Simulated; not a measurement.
# What GeCl2 (model cell, started as fluorite) distorts into, part 2 of 3

Which phase does GeCl2 (model cell, started as fluorite) fall into along its unstable mode, and how much energy does it gain?

DFT PBEsol, scalar-relativistic, plane waves, PAW.

So far, highest frequency on the path or at a solved wavevector (cm⁻¹): step 2 (phonons on a q mesh) 234. Also lowest frequency on the path (cm⁻¹): step 2 -82.6.

The structure was built from a prototype and need not be the compound's stable phase.

### Step 4. The mode frozen in, largest atomic shift 0.22 Å

The atoms are moved along the unstable eigenvector, the largest shift by 0.22 Å, with the cell fixed.

File input.yaml:

```yaml
crystal:
  lattice:
    - [0.0, -3.2449479433, -3.2449479433]
    - [0.0, 3.2449479433, -3.2449479433]
    - [12.9797917732, 0.0, 0.0]
  atoms:
    - { symbol: Ge, position: [0.5338988489, 0.5338988489, 0.75] }
    - { symbol: Ge, position: [0.4661011511, 0.4661011511, 0.25] }
    - { symbol: Ge, position: [0.0338988489, -0.0338988489, 0.5] }
    - { symbol: Ge, position: [-0.0338988489, 0.0338988489, 0.0] }
    - { symbol: Cl, position: [-0.0123186831, 0.4663506645, 0.875] }
    - { symbol: Cl, position: [0.0123186831, 0.5336493355, 0.375] }
    - { symbol: Cl, position: [0.4663506645, -0.0123186831, 0.625] }
    - { symbol: Cl, position: [0.5336493355, 0.0123186831, 0.125] }
    - { symbol: Cl, position: [0.0336493355, 0.4876813169, 0.125] }
    - { symbol: Cl, position: [-0.0336493355, 0.5123186831, 0.625] }
    - { symbol: Cl, position: [0.5123186831, -0.0336493355, 0.875] }
    - { symbol: Cl, position: [0.4876813169, 0.0336493355, 0.375] }
kpoints:
  mp_grid: { grid: [6, 6, 2] }
hamiltonian:
  xc: pbesol
scf:
  occupations: { method: gaussian, width: 0.02 }
output:
  forces: true
  stress: true
  eigenvalues: true
```

On the command line:

```bash
$ dft run input.yaml --threads 4 --pin off --max-ram 7168MiB --backend cpu --events-out ev --progress --plain --runs-dir out
```

Numbers of over 12 decimals in the logs are rounded to 6 here.

What it wrote:

```text
[...]
Crystal: 12 atoms, lattice volume = 273.346 Å³
Basis set: ecut = 420 eV, 5363 PW (Γ), exchange–correlation on 64×64×180 points (8 copies of the dense FFT grid, shifted against one another)
Bands: 68, of which v1, the nominal top of the filled ones, is band 56 counted from 1 (55 counted from 0)
Symmetry: 8 space group operations
[...]
k-points: 20 of 72
[...]
k-point 0: bands = [... 52 lower, 3.3658, 3.6332, 3.6332, 3.9583, 7.0373, 7.0373, 7.1875, 7.1875, ... 6 higher]
  k-point 1: bands = [... 52 lower, 3.4714, 3.4714, 3.7001, 3.7001, 7.1705, 7.1705, 7.2514, 7.2514, ... 6 higher]
  k-point 2: bands = [... 52 lower, 3.4240, 3.7758, 3.8435, 3.9230, 7.1596, 7.2071, 7.5862, 7.6006, ... 6 higher]
  k-point 19: bands = [... 52 lower, 3.9210, 3.9210, 3.9210, 3.9210, 7.8810, 7.8810, 7.8810, 7.8810, ... 6 higher]
[key lines of the parts left out:]
SCF converged after 7 iterations
Free energy (F): -25508.309793 eV
Fermi energy:    5.616735 eV
P = ⅓ Tr σ = 1.6027 GPa (16.027 kbar)
```

The job ended after 5.8 s (4 threads of Arm Neoverse V2, shared host; peak memory 0.78 GiB).

This step gave:

- pressure: 1.603 GPa
- gap on the k-mesh: 2.465 eV
- energy from the undistorted cell: -11.01 meV/atom

The energy, extrapolated to zero smearing, is -11.01 meV/atom against the undistorted cell.

The run ends at a pressure of 1.60 GPa, with forces up to 0.059 eV/Å.

### Step 5. Energy along the mode, all amplitudes (two of the runs are shown above)

An imaginary frequency means negative curvature, so the energy should fall and then rise again as anharmonic terms take over.

This step gave:

- depth at the lowest point sampled: 11.01 meV/atom
- largest atomic shift at that point: 0.22 Å

Energy from the parent against largest atomic shift:

```
largest atomic shift (Å)  energy from the parent (meV/atom)
                   0.000                                  0
                   0.040                              -0.67
                   0.080                              -2.55
                   0.140                              -6.71
                   0.220                              -11.0
                   0.320                              -3.30
                   0.450                               55.6
```

Displacement at unit largest shift by atom:

```
atom  x (Å)  y (Å)  z (Å)  size
 Ge1   0.00   0.00  -1.00  1.00
 Ge2   0.00   0.00   1.00  1.00
 Ge3   0.00  -1.00   0.00  1.00
 Ge4   0.00   1.00   0.00  1.00
 Cl5   0.00  -0.32   0.68  0.75
 Cl6   0.00   0.32  -0.68  0.75
 Cl7   0.00   0.32   0.68  0.75
 Cl8   0.00  -0.32  -0.68  0.75
 Cl9   0.00  -0.68  -0.32  0.75
Cl10   0.00   0.68   0.32  0.75
Cl11   0.00  -0.68   0.32  0.75
Cl12   0.00   0.68  -0.32  0.75
```

The lowest of the steps tried is at 0.22 Å, 11.0 meV/atom below the parent; the bottom of the well need not coincide with a step.

### Step 6. Relaxation from the frozen mode

Starting from the lowest point found, all atoms and the cell are let go, so that strain and other modes of the same symmetry can join in.

Changes to input.yaml since step 4:

```diff
@@ -23,3 +23,3 @@
 scf:
-  occupations: { method: gaussian, width: 0.02 }
+  occupations: { method: fixed }
 output:
@@ -28 +28,10 @@
   eigenvalues: true
+  write_density: true
+  write_potential: true
+  elf: true
+  volumetric_format: npy
+relax:
+  adjacent_minimum: "off"
+  f_tol: 0.002
+  max_steps: 120
+  cell: { stress_tol: 0.03 }
```

What it wrote:

```text
[...]
Crystal: 12 atoms, lattice volume = 273.346 Å³
Basis set: ecut = 420 eV, 5363 PW (Γ), exchange–correlation on 64×64×180 points (8 copies of the dense FFT grid, shifted against one another)
Bands: 68, of which v1, the nominal top of the filled ones, is band 56 counted from 1 (55 counted from 0)
Symmetry: 8 space group operations
[...]
k-points: 20 of 72
[...]
SCF iter   1: F=—  HF=-25508.338947 eV  |F-HF|=—  |Δ(HF+E_count)|=         —  Δρ=4.62e-3  dr2=8.60e-2  ethr=1.77e-3  ⟨swp⟩=4.7  Hψ=4315  notcnv=0  defer=178
[...]
SCF iter   7: F=-25508.309793 eV  HF=-25508.309792 eV  |F-HF|=2.32e-7  |Δ(HF+E_count)|=   6.20e-6  Δρ=4.49e-6  dr2=7.23e-8  ethr=8.93e-11  ⟨swp⟩=13.2  Hψ=10896  notcnv=0
SCF 1 converged in 7 iterations: F = -25508.309793 eV  dr2 = 7.23e-8
[...]
relax step   1: F+E_penalty+E_count = -25508.30979252 eV  Δ(F+E_penalty+E_count) = +0.000e0 eV  max|allowed force component| = 5.910e-2 eV/Å  Δτ_max = 0.0000 Å  P = +1.603 GPa  Ω = 273.346 Å³  (7 SCF iters, dr2 threshold 1.00e-7 eV, accepted)
Crystal: 12 atoms, lattice volume = 294.766 Å³
Basis set: ecut = 420 eV, 5691 PW (Γ), exchange–correlation on 64×64×180 points (8 copies of the dense FFT grid, shifted against one another)
[...]
iter 1 solved again at ethr=8.73e-5 eV; its pass at ethr=3.10e-3 eV (dr2=9.77e-2 eV) is discarded
[...]
SCF iter   7: F=-25508.401612 eV  HF=-25508.401611 eV  |F-HF|=6.52e-7  |Δ(HF+E_count)|=   1.13e-5  Δρ=6.41e-6  dr2=1.59e-7  ethr=1.07e-9  ⟨swp⟩=14.3  Hψ=11522  notcnv=0
SCF 2 converged in 7 iterations: F = -25508.401612 eV  dr2 = 1.59e-7
[...]
relax step   2: F+E_penalty+E_count = -25508.40161204 eV  Δ(F+E_penalty+E_count) = -9.182e-2 eV  max|allowed force component| = 2.932e-1 eV/Å  Δτ_max = 0.0777 Å  P = -1.077 GPa  Ω = 294.766 Å³  energy of the carried Pulay correction = -1.236e-3 eV  (7 SCF iters, dr2 threshold 1.20e-6 eV, accepted)
Crystal: 12 atoms, lattice volume = 293.699 Å³
Basis set: ecut = 420 eV, 5667 PW (Γ), exchange–correlation on 64×64×180 points (8 copies of the dense FFT grid, shifted against one another)
[...]
SCF iter   5: F=-25508.437196 eV  HF=-25508.437196 eV  |F-HF|=4.74e-7  |Δ(HF+E_count)|=   1.78e-6  Δρ=1.21e-5  dr2=4.05e-7  ethr=1.07e-9  ⟨swp⟩=13.3  Hψ=10908  notcnv=0
SCF 3 converged in 5 iterations: F = -25508.437196 eV  dr2 = 4.05e-7
[...]
relax step   3: F+E_penalty+E_count = -25508.43719609 eV  Δ(F+E_penalty+E_count) = -3.558e-2 eV  max|allowed force component| = 2.371e-1 eV/Å  Δτ_max = 0.0169 Å  P = -0.793 GPa  Ω = 293.699 Å³  energy of the carried Pulay correction = -1.176e-3 eV  (5 SCF iters, dr2 threshold 1.20e-6 eV, accepted)
[... from here on, the SCF cycles and remarks between the steps are left out ...]
relax step   4: F+E_penalty+E_count = -25508.50621638 eV  Δ(F+E_penalty+E_count) = -6.902e-2 eV  max|allowed force component| = 1.311e-1 eV/Å  Δτ_max = 0.0670 Å  P = -0.275 GPa  Ω = 295.290 Å³  energy of the carried Pulay correction = -1.265e-3 eV  (6 SCF iters, dr2 threshold 1.20e-6 eV, accepted)
relax step   5: F+E_penalty+E_count = -25508.56797004 eV  Δ(F+E_penalty+E_count) = -6.175e-2 eV  max|allowed force component| = 3.947e-1 eV/Å  Δτ_max = 0.1952 Å  P = +1.307 GPa  Ω = 306.884 Å³  energy of the carried Pulay correction = -1.895e-3 eV  (7 SCF iters, dr2 threshold 1.07e-6 eV, accepted)
relax step   6: F+E_penalty+E_count = -25508.78326660 eV  Δ(F+E_penalty+E_count) = -2.153e-1 eV  max|allowed force component| = 1.313e-1 eV/Å  Δτ_max = 0.1733 Å  P = -0.203 GPa  Ω = 329.577 Å³  energy of the carried Pulay correction = -3.058e-3 eV  (7 SCF iters, dr2 threshold 1.20e-6 eV, accepted)
relax step   7: F+E_penalty+E_count = -25508.94023070 eV  Δ(F+E_penalty+E_count) = -1.570e-1 eV  max|allowed force component| = 8.480e-2 eV/Å  Δτ_max = 0.1980 Å  P = -0.166 GPa  Ω = 348.561 Å³  energy of the carried Pulay correction = -3.966e-3 eV  (7 SCF iters, dr2 threshold 1.08e-6 eV, accepted)
relax step   8: F+E_penalty+E_count = -25509.05965868 eV  Δ(F+E_penalty+E_count) = -1.194e-1 eV  max|allowed force component| = 1.073e-1 eV/Å  Δτ_max = 0.1969 Å  P = -0.022 GPa  Ω = 362.669 Å³  energy of the carried Pulay correction = -4.607e-3 eV  (8 SCF iters, dr2 threshold 4.49e-7 eV, accepted)
relax step   9: F+E_penalty+E_count = -25509.20336992 eV  Δ(F+E_penalty+E_count) = -1.437e-1 eV  max|allowed force component| = 5.795e-2 eV/Å  Δτ_max = 0.1942 Å  P = -0.224 GPa  Ω = 364.293 Å³  energy of the carried Pulay correction = -4.679e-3 eV  (7 SCF iters, dr2 threshold 7.20e-7 eV, accepted)
relax step  10: F+E_penalty+E_count = -25509.31238095 eV  Δ(F+E_penalty+E_count) = -1.090e-1 eV  max|allowed force component| = 1.505e-1 eV/Å  Δτ_max = 0.1936 Å  P = -0.194 GPa  Ω = 355.701 Å³  energy of the carried Pulay correction = -4.294e-3 eV  (7 SCF iters, dr2 threshold 3.12e-7 eV, accepted)
relax step  11: F+E_penalty+E_count = -25509.38772996 eV  Δ(F+E_penalty+E_count) = -7.535e-2 eV  max|allowed force component| = 4.690e-2 eV/Å  Δτ_max = 0.1901 Å  P = -0.278 GPa  Ω = 356.379 Å³  energy of the carried Pulay correction = -4.325e-3 eV  (7 SCF iters, dr2 threshold 1.20e-6 eV, accepted)
relax step  12: F+E_penalty+E_count = -25509.43659318 eV  Δ(F+E_penalty+E_count) = -4.886e-2 eV  max|allowed force component| = 1.108e-1 eV/Å  Δτ_max = 0.1939 Å  P = -0.528 GPa  Ω = 352.686 Å³  energy of the carried Pulay correction = -4.157e-3 eV  (7 SCF iters, dr2 threshold 6.75e-7 eV, accepted)
relax step  13: F+E_penalty+E_count = -25509.32025111 eV  Δ(F+E_penalty+E_count) = +1.163e-1 eV  max|allowed force component| = 2.525e-1 eV/Å  Δτ_max = 0.1552 Å  P = +2.134 GPa  Ω = 328.280 Å³  energy of the carried Pulay correction = -2.994e-3 eV  (7 SCF iters, dr2 threshold 1.03e-6 eV, rejected (line search))
relax step  14: F+E_penalty+E_count = -25509.45616342 eV  Δ(F+E_penalty+E_count) = -1.957e-2 eV  max|allowed force component| = 3.600e-2 eV/Å  Δτ_max = 0.0769 Å  P = -0.105 GPa  Ω = 345.745 Å³  energy of the carried Pulay correction = -3.835e-3 eV  (10 SCF iters, accepted)
relax step  15: F+E_penalty+E_count = -25509.46228689 eV  Δ(F+E_penalty+E_count) = -6.123e-3 eV  max|allowed force component| = 1.750e-2 eV/Å  Δτ_max = 0.0741 Å  P = -0.015 GPa  Ω = 341.158 Å³  energy of the carried Pulay correction = -3.619e-3 eV  (7 SCF iters, dr2 threshold 8.10e-8 eV, accepted)
relax step  16: F+E_penalty+E_count = -25509.46315173 eV  Δ(F+E_penalty+E_count) = -8.648e-4 eV  max|allowed force component| = 9.884e-3 eV/Å  Δτ_max = 0.0288 Å  P = -0.008 GPa  Ω = 339.883 Å³  energy of the carried Pulay correction = -3.558e-3 eV  (7 SCF iters, dr2 threshold 1.91e-8 eV, accepted)
relax step  17: F+E_penalty+E_count = -25509.46326841 eV  Δ(F+E_penalty+E_count) = -1.167e-4 eV  max|allowed force component| = 3.510e-3 eV/Å  Δτ_max = 0.0041 Å  P = +0.006 GPa  Ω = 339.736 Å³  energy of the carried Pulay correction = -3.551e-3 eV  (6 SCF iters, dr2 threshold 6.11e-9 eV, accepted)
relax step  18: F+E_penalty+E_count = -25509.46327536 eV  Δ(F+E_penalty+E_count) = -6.946e-6 eV  max|allowed force component| = 1.790e-3 eV/Å  Δτ_max = 0.0017 Å  P = +0.000 GPa  Ω = 339.981 Å³  energy of the carried Pulay correction = -3.563e-3 eV  (6 SCF iters, dr2 threshold 7.70e-10 eV, accepted)
relax step  19: F+E_penalty+E_count = -25509.56096862 eV  Δ(F+E_penalty+E_count) = -9.769e-2 eV  max|allowed force component| = 5.393e-3 eV/Å  Δτ_max = 0.0000 Å  P = +0.499 GPa  Ω = 339.981 Å³  stress off target by 7.07e-1 GPa  SCF on the basis re-selected at this cell (its energy is not comparable with the rows above)  (9 SCF iters)
relax step  20: F+E_penalty+E_count = -25509.58240461 eV  Δ(F+E_penalty+E_count) = -2.144e-2 eV  max|allowed force component| = 1.892e-2 eV/Å  Δτ_max = 0.0328 Å  P = +0.273 GPa  Ω = 348.389 Å³  energy of the carried Pulay correction = -5.189e-4 eV  (6 SCF iters, dr2 threshold 1.20e-6 eV, accepted)
relax step  21: F+E_penalty+E_count = -25509.58895614 eV  Δ(F+E_penalty+E_count) = -6.552e-3 eV  max|allowed force component| = 3.552e-2 eV/Å  Δτ_max = 0.0547 Å  P = -0.147 GPa  Ω = 355.157 Å³  energy of the carried Pulay correction = -1.076e-3 eV  (6 SCF iters, dr2 threshold 3.80e-7 eV, accepted)
relax step  22: F+E_penalty+E_count = -25509.59084762 eV  Δ(F+E_penalty+E_count) = -1.891e-3 eV  max|allowed force component| = 2.240e-2 eV/Å  Δτ_max = 0.0172 Å  P = +0.031 GPa  Ω = 356.949 Å³  energy of the carried Pulay correction = -1.245e-3 eV  (6 SCF iters, dr2 threshold 1.03e-7 eV, accepted)
relax step  23: F+E_penalty+E_count = -25509.59109559 eV  Δ(F+E_penalty+E_count) = -2.480e-4 eV  max|allowed force component| = 4.831e-3 eV/Å  Δτ_max = 0.0074 Å  P = -0.021 GPa  Ω = 356.779 Å³  energy of the carried Pulay correction = -1.227e-3 eV  (6 SCF iters, dr2 threshold 3.14e-8 eV, accepted)
relax step  24: F+E_penalty+E_count = -25509.59113998 eV  Δ(F+E_penalty+E_count) = -4.438e-5 eV  max|allowed force component| = 1.058e-3 eV/Å  Δτ_max = 0.0017 Å  P = +0.000 GPa  Ω = 356.597 Å³  energy of the carried Pulay correction = -1.210e-3 eV  (6 SCF iters, dr2 threshold 1.46e-9 eV, accepted)
Basis set: ecut = 420 eV, 6957 PW (Γ), exchange–correlation on 80×80×180 points (8 copies of the dense FFT grid, shifted against one another)
[...]
SCF iter   9: F=-25509.592053 eV  HF=-25509.592053 eV  |F-HF|=1.16e-10  |Δ(HF+E_count)|=  4.07e-10  Δρ=6.11e-8  dr2=3.59e-11  ethr=1.00e-12  ⟨swp⟩=12.4  Hψ=7820  notcnv=0
SCF 25 converged in 9 iterations: F = -25509.592053 eV  dr2 = 3.59e-11
relax step  25: F+E_penalty+E_count = -25509.59205290 eV  Δ(F+E_penalty+E_count) = -9.129e-4 eV  max|allowed force component| = 9.184e-4 eV/Å  Δτ_max = 0.0000 Å  P = -0.006 GPa  Ω = 356.597 Å³  stress off target by 6.15e-3 GPa  SCF on the basis re-selected at this cell (its energy is not comparable with the rows above)  (9 SCF iters)
[...]
SCF converged after 9 iterations
Free energy (F): -25509.592053 eV
[...]
Internal energy: -25509.592053 eV  (E = F + TS)
E sigma→0 (E₀):  -25509.592053 eV
Fermi energy:    1.989148 eV
[...]
--- Forces (eV/Å), atoms counted from 1 ---
  atom   1  Ge     0.00000000    -0.00000000     0.00091841
  atom   2  Ge     0.00000000     0.00000000    -0.00091841
  atom   3  Ge    -0.00000000     0.00091841     0.00000000
  atom   4  Ge     0.00000000    -0.00091841     0.00000000
  atom   5  Cl    -0.00024634     0.00024954     0.00004566
  atom   6  Cl    -0.00024634    -0.00024954    -0.00004566
  atom   7  Cl     0.00024634    -0.00024954     0.00004566
  atom   8  Cl     0.00024634     0.00024954    -0.00004566
  atom   9  Cl    -0.00024634    -0.00004566     0.00024954
  atom  10  Cl    -0.00024634     0.00004566    -0.00024954
  atom  11  Cl     0.00024634    -0.00004566    -0.00024954
  atom  12  Cl     0.00024634     0.00004566     0.00024954
  max |Σ_I F_I| component: 1.11e-16 eV/Å
--- Stress (GPa, compression-positive) ---
       -0.006151       0.000000       0.000000
        0.000000      -0.005517       0.000000
        0.000000       0.000000      -0.005517
  P = ⅓ Tr σ = -0.0057 GPa (-0.057 kbar)
--- Band table (eV; the first three rows and the last of 20) ---
  k-point 0: bands = [... 52 lower, 0.4768, 0.8939, 0.8939, 1.2581, 5.0102, 6.1462, 6.1462, 6.8830, ... 8 higher]
  k-point 1: bands = [... 52 lower, 0.6628, 0.6628, 1.1594, 1.1594, 5.2741, 5.2741, 6.8374, 6.8374, ... 8 higher]
  k-point 2: bands = [... 52 lower, 0.6515, 0.8685, 1.0019, 1.2734, 5.0751, 5.7572, 6.1961, 6.5265, ... 8 higher]
  k-point 19: bands = [... 52 lower, 1.9506, 1.9506, 1.9506, 1.9506, 4.9182, 4.9182, 4.9182, 4.9182, ... 8 higher]
--- Relaxed structure (23 steps of the walk, 22 accepted, 2 SCFs on fresh bases) ---
  F+E_penalty+E_count = -25509.59205290 eV   max|allowed force component| = 9.184e-4 eV/Å   (the final SCF, on the basis selected at the relaxed cell)
  cell:  # Å, volume = 356.5975 Å³
    - [0, -3.834340, -3.834340]
    - [0, 3.834340, -3.834340]
    - [12.127379, 0, 0]
  atoms:
    - { symbol: Ge, position: [0.703377, 0.703377, 0.750000] }
    - { symbol: Ge, position: [0.296623, 0.296623, 0.250000] }
    - { symbol: Ge, position: [0.203377, -0.203377, 0.500000] }
    - { symbol: Ge, position: [-0.203377, 0.203377, -3.3412005105478416e-19] }
    - { symbol: Cl, position: [-0.192063, 0.635542, 0.963594] }
    - { symbol: Cl, position: [0.192063, 0.364458, 0.463594] }
    - { symbol: Cl, position: [0.635542, -0.192063, 0.536406] }
    - { symbol: Cl, position: [0.364458, 0.192063, 0.036406] }
    - { symbol: Cl, position: [-0.135542, 0.307937, 0.213594] }
    - { symbol: Cl, position: [0.135542, 0.692063, 0.713594] }
    - { symbol: Cl, position: [0.692063, 0.135542, 0.786406] }
    - { symbol: Cl, position: [0.307937, -0.135542, 0.286406] }
```

The job ended after 3.8 min (4 threads; peak memory 1.1 GiB).

(Continued in part 3 of 3.)

[Logs are printed without paths, hosts, clocks, repeated set-up lines and the standing remarks that a program may print on its own settings, such as how far it seeks lower states.]

[Hosts, paths, dates, database ids (printed as entryN), source tags and the programs' standing remarks are cut or masked in the printed files.]
